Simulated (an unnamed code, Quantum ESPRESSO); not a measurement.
# BaAlSiH (P3m1): Raman and infrared activity, part 3 of 4

Which lines does BaAlSiH (P3m1) show in Raman and infrared spectra?

Quantum ESPRESSO 8.0 development, patched; DFT LDA, scalar-relativistic, plane waves, PseudoDojo norm-conserving pseudopotentials.

So far, highest mode moved by the LO-TO term (cm⁻¹): step 8 (the LO-TO splitting (1 0 0)) 919.

## 9. The LO-TO splitting (0 0 1)

File dynmat.in:

```
&input
   fildyn = 'g.dyn'
   asr = 'crystal'
   fileig = 'dynmat.eig'
   q(1) = 0.0
   q(2) = 0.0
   q(3) = 1.0
/
```

Launch:

```bash
$ dynmat.x -in dynmat.in > dynmat.out
```

The log of the run:

```text
[banner, memory and clock lines left out]
Program DYNMAT v.8.0dev

     Reading Dynamical Matrix from file g.dyn
     ...Force constants read
     ...epsilon and Z* read
     ...Raman cross sections read
     Acoustic Sum Rule: || Z*(ASR) - Z*(orig)|| =    1.615507E-01
     Acoustic Sum Rule: ||dyn(ASR) - dyn(orig)||=    1.877190E-06

     Polarizability (A^3 units)
     multiply by 0.163352 for Clausius-Mossotti correction (not under assume_isolated = 'mt')
       102.784447    0.000000    0.000000
         0.000000  102.784447    0.000000
         0.000000   -0.000000   85.094515

     IR activities are in (D/A)^2/amu units
     Raman activities are in A^4/amu units
     multiply Raman by 0.000712 for Clausius-Mossotti correction (not under assume_isolated = 'mt')

# mode   [cm-1]    [THz]      IR          Raman   depol.fact
    1     -0.00   -0.0000    0.0000         0.6918    0.0388
    2     -0.00   -0.0000    0.0000         0.5958    0.7500
    3      0.00    0.0000    0.0000         0.5959    0.7495
    4    149.78    4.4902    0.5168       429.1185    0.7500
    5    149.78    4.4902    0.5168       429.1185    0.7500
    6    179.27    5.3743    2.8357      2873.8984    0.0841
    7    227.51    6.8206    1.3381      5442.7856    0.0211
    8    397.01   11.9022   13.8054       243.2780    0.7500
    9    397.01   11.9022   13.8054       243.2780    0.7500
   10    887.52   26.6072   34.9387      2532.9094    0.7500
   11    887.52   26.6072   34.9387      2532.9094    0.7500
   12   1287.38   38.5947   53.3974     31829.1757    0.0290

[end of the log left out, with the tail of the file of modes that dynmat.x writes under the same name]
```

Numbers from this step:

```yaml
highest_mode_moved_by_the_lo_to_term: 1287 cm⁻¹
```

Zone-centre frequencies as printed; negative means imaginary. Modes:

```
mode  frequency (cm⁻¹)
   1                 0
   2                 0
   3                 0
   4             149.8
   5             149.8
   6             179.3
   7             227.5
   8               397
   9               397
  10             887.5
  11             887.5
  12              1287
```

The field moves 3 modes; the highest of them now lies at 1287 cm⁻¹, where the highest that moved away lay at 1248.

## 10. The LO-TO splitting (1 1 1)

File dynmat.in:

```
&input
   fildyn = 'g.dyn'
   asr = 'crystal'
   fileig = 'dynmat.eig'
   q(1) = 1.0
   q(2) = 1.0
   q(3) = 1.0
/
```

Launch:

```bash
$ dynmat.x -in dynmat.in > dynmat.out
```

The log of the run:

```text
[banners, grids, parts of the stress and lines that vanish by symmetry left out]
[banner, memory and clock lines left out]
Program DYNMAT v.8.0dev

     Reading Dynamical Matrix from file g.dyn
     ...Force constants read
     ...epsilon and Z* read
     ...Raman cross sections read
     Acoustic Sum Rule: || Z*(ASR) - Z*(orig)|| =    1.615507E-01
     Acoustic Sum Rule: ||dyn(ASR) - dyn(orig)||=    1.877190E-06

     Polarizability (A^3 units)
     multiply by 0.163352 for Clausius-Mossotti correction (not under assume_isolated = 'mt')
       102.784447    0.000000    0.000000
         0.000000  102.784447    0.000000
         0.000000   -0.000000   85.094515

     IR activities are in (D/A)^2/amu units
     Raman activities are in A^4/amu units
     multiply Raman by 0.000712 for Clausius-Mossotti correction (not under assume_isolated = 'mt')

# mode   [cm-1]    [THz]      IR          Raman   depol.fact
    1     -0.00   -0.0000    0.0000         0.6896    0.0472
    2     -0.00   -0.0000    0.0000         0.5980    0.7188
[...]
11    908.58   27.2386   36.5325      2656.7865    0.7211
   12   1260.76   37.7968   53.0113     31797.4497    0.0295

[end of the log left out, with the tail of the file of modes that dynmat.x writes under the same name]
```

Numbers from this step:

```yaml
highest_mode_moved_by_the_lo_to_term: 1261 cm⁻¹
```

Zone-centre frequencies as printed; negative means imaginary. Modes:

```
mode  frequency (cm⁻¹)
   1                 0
   2                 0
   3                 0
   4             149.8
   5             150.8
   6             166.8
   7               224
   8               397
   9             414.6
  10             887.5
  11             908.6
  12              1261
```

The field moves 6 modes; the highest of them now lies at 1261 cm⁻¹, where the highest that moved away lay at 1248.

## 11. The same in the unnamed code

The same cell goes through another code at the same cutoff. The files are of one family, but the unnamed code's library holds files of its own making for some heavy elements, so those for Ba may differ. Its k mesh is centred on Γ.

This step: DFT LDA, scalar-relativistic, plane waves, norm-conserving pseudopotentials of its library (PseudoDojo's, some remade) (unnamed code).

File input.yaml:

```yaml
crystal:
  lattice:
    - [4.2688821769, 0.0, 0.0]
    - [-2.1344410895, 3.6969604103, 0.0]
    - [0.0, 0.0, 5.0208789943]
  atoms:
    - { symbol: Ba, position: [0.0, 0.0, 0.0050250152] }
    - { symbol: Al, position: [0.6666666667, 0.3333333333, 0.470189137] }
    - { symbol: Si, position: [0.3333333333, 0.6666666667, 0.5429587725] }
    - { symbol: H, position: [0.6666666667, 0.3333333333, 0.1247280753] }
kpoints:
  mp_grid: { grid: [6, 6, 4] }
hamiltonian:
  xc: lda
  pseudopotentials: { kind: nc, accuracy: standard }
scf:
  occupations: { method: fixed }
output:
  eigenvalues: true
basis:
  ecutwfc: 843.553
phonons:
  method: dfpt
  dielectric: true
  rigid_motions: translations
  raman: true
```

Launch:

```bash
$ dft run input.yaml --threads 8 --pin off --max-ram 16384MiB --backend cpu --events-out ev --progress --plain --runs-dir out
```

The log of the run:

```text
Warning: basis.ecutwfc = 843.553 eV is below the records' recommended 1006.821291 eV, and the density's cutoff is lower with it unless basis.ecutrho_ratio is high enough to keep the records' density cutoff: compare with a run at a higher cutoff
Engine: dft, aarch64-unknown-linux-gnu
Pseudopotentials: kind: nc
Pseudopotential: Ba, nc, valence charge 10, recommended cutoff 770 eV (normal), Ba.nc.paw (PseudoDojo's, or run here from an input of PseudoDojo's; its table is named by hamiltonian.pseudopotentials.accuracy)
Pseudopotential: Al, nc, valence charge 3, recommended cutoff 598.650497 eV (normal), Al.nc.paw (PseudoDojo's, or run here from an input of PseudoDojo's; its table is named by hamiltonian.pseudopotentials.accuracy)
Pseudopotential: Si, nc, valence charge 4, recommended cutoff 435.38218 eV (normal), Si.nc.paw (PseudoDojo's, or run here from an input of PseudoDojo's; its table is named by hamiltonian.pseudopotentials.accuracy)
Pseudopotential: H, nc, valence charge 1, recommended cutoff 1006.821291 eV (normal), H.nc.paw (PseudoDojo's, or run here from an input of PseudoDojo's; its table is named by hamiltonian.pseudopotentials.accuracy)
Functional definition: SPW92
  exchange = slater_x
  correlation = pw_c
Crystal: 4 atoms, lattice volume = 79.239 Å³
Basis set: ecut = 843.553 eV, 4445 PW (Γ), exchange–correlation on 90×90×96 points (8 copies of the dense FFT grid, shifted against one another)
Bands: 13, of which v1, the nominal top of the filled ones, is band 9 counted from 1 (8 counted from 0)
Symmetry: 6 space group operations
k-points: 47 of 144 (irreducible under 2 space group operations, time reversal used)
Non-local potential: Ba, projectors of the file, l = 0: 2, l = 1: 2, l = 2: 2, l = 3: 2
Non-local potential: Al, projectors of the file, l = 0: 2, l = 1: 2, l = 2: 2
Non-local potential: Si, projectors of the file, l = 0: 2, l = 1: 2, l = 2: 2
Non-local potential: H, projectors of the file, l = 0: 2, l = 1: 1
Initial density: superposition of atomic densities (chi_scale 0.1, normalization cell, long waves kept (reshape's long-wave potential 0.00 eV rms))
Initial wavefunctions: pseudopotential atomic-orbital guess
Functional: x = slater, c = lda
SCF iter   1: F=—  HF=-962.412313 eV  |F-HF|=—  |Δ(HF+E_count)|=         —  Δρ=3.81e-2  dr2=1.25e0  ethr=3.10e-3  ⟨swp⟩=6.4  Hψ=3779  notcnv=0  defer=81
preconditioner: auto → Resta (q_TF=auto, 2.131 Å⁻¹)  ε∞=3.8  [insulator: Δε(μ)=0.922 eV  Ē_g=10.044 eV  n_scr=20 (ndim 8)  ℏωp=16.7 eV  f_vac=0.000  ε∞_Penn≈3.8]
SCF iter   2: F=—  HF=-962.087284 eV  |F-HF|=—  |Δ(HF+E_count)|=   3.25e-1  Δρ=1.83e-2  dr2=3.05e-1  ethr=3.10e-3  ⟨swp⟩=2.1  Hψ=1235  notcnv=0  defer=88
SCF iter   3: F=—  HF=-961.990114 eV  |F-HF|=—  |Δ(HF+E_count)|=   9.72e-2  Δρ=2.42e-3  dr2=3.88e-3  ethr=1.70e-3  ⟨swp⟩=2.4  Hψ=918  notcnv=0  defer=92
SCF iter   4: F=—  HF=-961.990421 eV  |F-HF|=—  |Δ(HF+E_count)|=   3.07e-4  Δρ=3.37e-4  dr2=9.06e-5  ethr=2.16e-5  ⟨swp⟩=4.5  Hψ=1741  notcnv=0  defer=92
SCF iter   5: F=—  HF=-961.990410 eV  |F-HF|=—  |Δ(HF+E_count)|=   1.05e-5  Δρ=7.81e-5  dr2=7.25e-6  ethr=5.03e-7  ⟨swp⟩=2.0  Hψ=985  notcnv=0  defer=92
SCF iter   6: F=—  HF=-961.990412 eV  |F-HF|=—  |Δ(HF+E_count)|=   1.71e-6  Δρ=2.34e-5  dr2=3.09e-7  ethr=4.03e-8  ⟨swp⟩=2.3  Hψ=875  notcnv=0  defer=92
SCF iter   7: F=—  HF=-961.990437 eV  |F-HF|=—  |Δ(HF+E_count)|=   2.47e-5  Δρ=4.04e-6  dr2=1.76e-8  ethr=1.72e-9  ⟨swp⟩=2.7  Hψ=1053  notcnv=0  defer=90
SCF iter   8: F=—  HF=-961.990437 eV  |F-HF|=—  |Δ(HF+E_count)|=  4.90e-10  Δρ=5.25e-7  dr2=2.20e-10  ethr=9.80e-11  ⟨swp⟩=2.6  Hψ=981  notcnv=0  defer=90
SCF iter   9: F=-961.990437 eV  HF=-961.990437 eV  |F-HF|=1.23e-11  |Δ(HF+E_count)|=  9.91e-11  Δρ=1.72e-7  dr2=2.13e-11  ethr=1.00e-12  ⟨swp⟩=18.8  Hψ=8020  notcnv=0
SCF 1 converged in 9 iterations: F = -961.990437 eV  dr2 = 2.13e-11
DFPT response loops at Γ: preconditioner auto → Resta (q_TF=auto, 2.131 Å⁻¹)  ε∞=9.3 (no band partly filled); β = 1.00, the filter's whole step (`scf.mixing.beta` (0.50) is not read by the response loops at its default; to damp them type it under 1.00, their step now; it binds the ground state too); Broyden in place of MSR1
── the response to a field inside a basis, on 10×10×8 k-points: an SCF that follows is theirs, and a resumed run solves both again ──
Bands: 10, of which v1, the nominal top of the filled ones, is band 9 counted from 1 (8 counted from 0)
k-points: 220
Initial density: handed on by an earlier stage of this run
Initial wavefunctions: pseudopotential atomic-orbital guess (no wavefunctions were taken with the density)
Eigensolver: Dense (220 Hₖ)
SCF iter   1: F=—  HF=-961.994127 eV  |F-HF|=—  |Δ(HF+E_count)|=         —  Δρ=2.07e-4  dr2=4.19e-5  ethr=1.00e-1
preconditioner: auto → Resta (q_TF=auto, 2.131 Å⁻¹)  ε∞=4.8  [insulator: Δε(μ)=0.603 eV  Ē_g=8.536 eV  n_scr=20 (ndim 8)  ℏωp=16.7 eV  f_vac=0.000  ε∞_Penn≈4.8]
SCF iter   2: F=—  HF=-961.994117 eV  |F-HF|=—  |Δ(HF+E_count)|=   9.14e-6  Δρ=1.03e-4  dr2=9.19e-6  ethr=2.33e-7
SCF iter   3: F=—  HF=-961.994115 eV  |F-HF|=—  |Δ(HF+E_count)|=   2.27e-6  Δρ=1.16e-5  dr2=1.13e-7  ethr=5.10e-8
SCF iter   4: F=—  HF=-961.994115 eV  |F-HF|=—  |Δ(HF+E_count)|=   7.57e-9  Δρ=1.66e-6  dr2=2.98e-9  ethr=6.29e-10
SCF iter   5: F=-961.994115 eV  HF=-961.994115 eV  |F-HF|=1.93e-12  |Δ(HF+E_count)|=  1.90e-10  Δρ=2.43e-7  dr2=6.10e-11  ethr=1.65e-11
SCF 1 converged in 5 iterations: F = -961.994115 eV  dr2 = 6.10e-11
DFPT response loops at Γ: preconditioner auto → Resta (q_TF=auto, 2.131 Å⁻¹)  ε∞=10.0 (no band partly filled); β = 1.00, the filter's whole step (`scf.mixing.beta` (0.50) is not read by the response loops at its default; to damp them type it under 1.00, their step now; it binds the ground state too); Broyden in place of MSR1
DFPT response loops at Γ: mixed as the last ones told, above
WARN: field response: ε∞ stands inside a basis, on 10×10×8 points; the force constants stand on the 6×6×4 k-mesh, whose period is 8.80 times the interband length at k = (0.0000, -0.5000, 0.0000), direct gap 1.404 eV, under 14: take them and everything formed from them as unconverged, and compare with a denser kpoints.mp_grid
SCF converged after 9 iterations
Free energy (F): -961.990437 eV
Harris-Foulkes:  -961.990437 eV  (|F-HF|=1.23e-11)
Internal energy: -961.990437 eV  (E = F + TS)
E sigma→0 (E₀):  -961.990437 eV
Fermi energy:    7.413031 eV
--- Per-component energies (eV) ---
  E_band       = -30.495236
  E_kinetic    = 259.869323
  E_local      = -388.215697  (includes V_loc(G=0)·N_el)
  E_nonlocal   = 135.203273
  E_hartree    = 95.913040
  E_xc         = -261.491605
  E_vxc        = -229.178210  (∫ρ·V_xc dr)
  E_ewald      = -803.268771
  E_smearing   = -0.000000  (= −TS)
  E_closure    = 0.000000  (closes the sum)
  Σ components = -961.990437   (vs F -961.990437, Δ=0.00e0)
--- Band table (eV; the first three rows and the last of 47) ---
  k-point 0: bands = [... 5 lower, 3.3832, 6.6968, 6.7457, 6.7457, 8.6495, 10.4463, 10.4463, 11.7044]
  k-point 1: bands = [... 5 lower, 2.8367, 6.9153, 6.9153, 7.0084, 8.9871, 9.5380, 9.5380, 10.6491]
  k-point 2: bands = [... 5 lower, 2.1919, 7.1287, 7.1287, 7.4130, 9.0699, 9.0699, 9.2976, 9.9019]
  k-point 46: bands = [... 5 lower, 2.1066, 4.3038, 5.2504, 6.6883, 9.5217, 10.2381, 10.8447, 12.1469]
--- Phonons (Γ-DFPT): 8 representative perturbations + reference, on 47 of 144 k-points (Σ response iterations 24) ---
  k mesh reduced under 2 symmetry operations, with k and −k counted as one. Each operation leaves every solved perturbation unchanged. A smaller set is not considered because the run solves the response to a homogeneous field
  ASR residual: 4.764e-4 → 0.000e0 eV/Å²; symmetrization residual: 6.464e-7 eV/Å²
  ASR residual per site (eV/Å²): 4.76e-4 3.09e-5 1.78e-5 8.32e-6
  Γ frequencies (cm⁻¹): 0.00 0.00 0.00 148.41 148.41 157.35 222.38 397.04 397.04 878.78 878.78 1250.29
  ε∞ (high-frequency dielectric tensor):
       16.149153     0.000000    -0.000000
        0.000000    16.149153     0.000000
       -0.000000     0.000000    13.750658
  ε⁰ (static dielectric tensor: ions relaxed, cell fixed):
       20.315796     0.000000    -0.000000
        0.000000    20.315796     0.000000
       -0.000000     0.000000    19.637165
  ε⁰ − ε∞ (ionic part):
        4.166643     0.000000    -0.000000
        0.000000     4.166643     0.000000
       -0.000000     0.000000     5.886507
  softest optical mode at Γ: 148.41 cm⁻¹; the repairs (sum rule, projections) moved no ω² at Γ by more than (2.08 cm⁻¹)²
  Born effective charges Z* (e; rows j = field, columns β = displacement):
    site 0:
         1.71843   -0.00000   -0.00000
         0.00000    1.71843    0.00000
         0.00000   -0.00000    2.00368
    site 1:
         2.48611    0.00000    0.00000
        -0.00000    2.48611    0.00000
         0.00000    0.00000    1.53905
    site 2:
        -2.87058   -0.00000    0.00000
         0.00000   -2.87058   -0.00000
         0.00000   -0.00000   -2.06466
    site 3:
        -1.33397    0.00000   -0.00000
        -0.00000   -1.33397   -0.00000
        -0.00000   -0.00000   -1.47807
  Z* charge neutrality: 1.283e-3 e pre-enforcement
  solved inside a basis spanned on kpoints, on 10×10×8 k-points transformed towards the longest dipole: ε∞ is read to err by 5.3e-2, Z* by 1.5e-2 e (field_mesh: kpoints solves on kpoints); Z* is corrected for what the basis lacks
  Raman tensors (in the event stream and the table raman_tensors.tsv): an entry may err by 2.3e0 Å², one of the second-order susceptibility by 3.6e1 pm/V (basis, points and sum rule); their sum over the sites missed zero by 4.329e-4 Å² ahead of its enforcement
  optical modes at Γ without the LO–TO term, one row a degenerate level:
      ω (cm⁻¹)  modes    IR ((D/Å)²/amu)  static Raman (Å⁴/amu)  depolarisation
        148.41      2             0.8195              1199.6023           0.750
        157.35      1             4.1524              2329.5213           0.020
        222.38      1             0.9026              3096.8914           0.020
        397.04      2            26.8330               833.8189           0.750
        878.78      2            78.9034              2733.0142           0.750
       1250.29      1            51.1494             15927.5288           0.003
  optical modes at Γ + LO–TO along q̂ = [1.0000, 0.0000, 0.0000]:
      ω (cm⁻¹)  modes    IR ((D/Å)²/amu)  static Raman (Å⁴/amu)  depolarisation
        148.41      1             0.4097               599.8011           0.750
        150.23      1             0.2607               607.2610           0.750
        157.35      1             4.1524              2329.5213           0.020
        222.38      1             0.9026              3096.8914           0.020
        397.04      1            13.4165               416.9095           0.750
        421.73      1            10.9204               601.6288           0.750
        878.78      1            39.4517              1366.5071           0.750
        916.68      1            42.0967              3106.4516           0.750
       1250.29      1            51.1494             15927.5288           0.003
  optical modes at Γ + LO–TO along q̂ = [0.0000, 1.0000, 0.0000]:
      ω (cm⁻¹)  modes    IR ((D/Å)²/amu)  static Raman (Å⁴/amu)  depolarisation
        148.41      1             0.4097               599.8011           0.750
        150.23      1             0.2607               607.2610           0.750
        157.35      1             4.1524              2329.5213           0.020
        222.38      1             0.9026              3096.8914           0.020
        397.04      1            13.4165               416.9095           0.750
        421.73      1            10.9204               601.6288           0.750
        878.78      1            39.4517              1366.5071           0.750
        916.68      1            42.0967              3106.4516           0.750
       1250.29      1            51.1494             15927.5288           0.003
  optical modes at Γ + LO–TO along q̂ = [0.0000, 0.0000, 1.0000]:
      ω (cm⁻¹)  modes    IR ((D/Å)²/amu)  static Raman (Å⁴/amu)  depolarisation
        148.41      2             0.8195              1199.6023           0.750
        178.14      1             2.9586              7885.2989           0.071
        227.52      1             1.4909               760.7281           0.022
        397.04      2            26.8330               833.8189           0.750
        878.78      2            78.9034              2733.0142           0.750
       1289.95      1            51.7548             64840.9559           0.048
```

Run time: 3 min. Hardware: 8 threads; peak memory 3.2 GiB.

Numbers from this step:

- gap on the k-mesh: 0.7001 eV
- sum-rule residual before enforcement: 4.76e-4 eV/Å²
- miss of the charge sum rule: 0.001283 e
- estimated error of the dielectric tensor: 0.05327
- estimated error of the Born charges: 0.01525 e
- highest optical zone-centre mode (no LO-TO term): 1250 cm⁻¹
- lowest optical zone-centre mode: 148.4 cm⁻¹
- mean high-frequency dielectric constant: 15.35
- largest Born charge in size (third of the trace): 2.602 e
- mean static dielectric constant: 20.09
- highest mode moved by the LO-TO term: 1290 cm⁻¹

[end of part 3 of 4]

[Host names and launcher messages were left out of these logs when they were recorded.]

[Logs are printed without paths, hosts, clocks, repeated set-up lines and the standing remarks that a program may print on its own settings, such as how far it seeks lower states.]

[Hosts, paths, dates, database ids (printed as entryN), source tags and the programs' standing remarks are cut or masked in the printed files.]
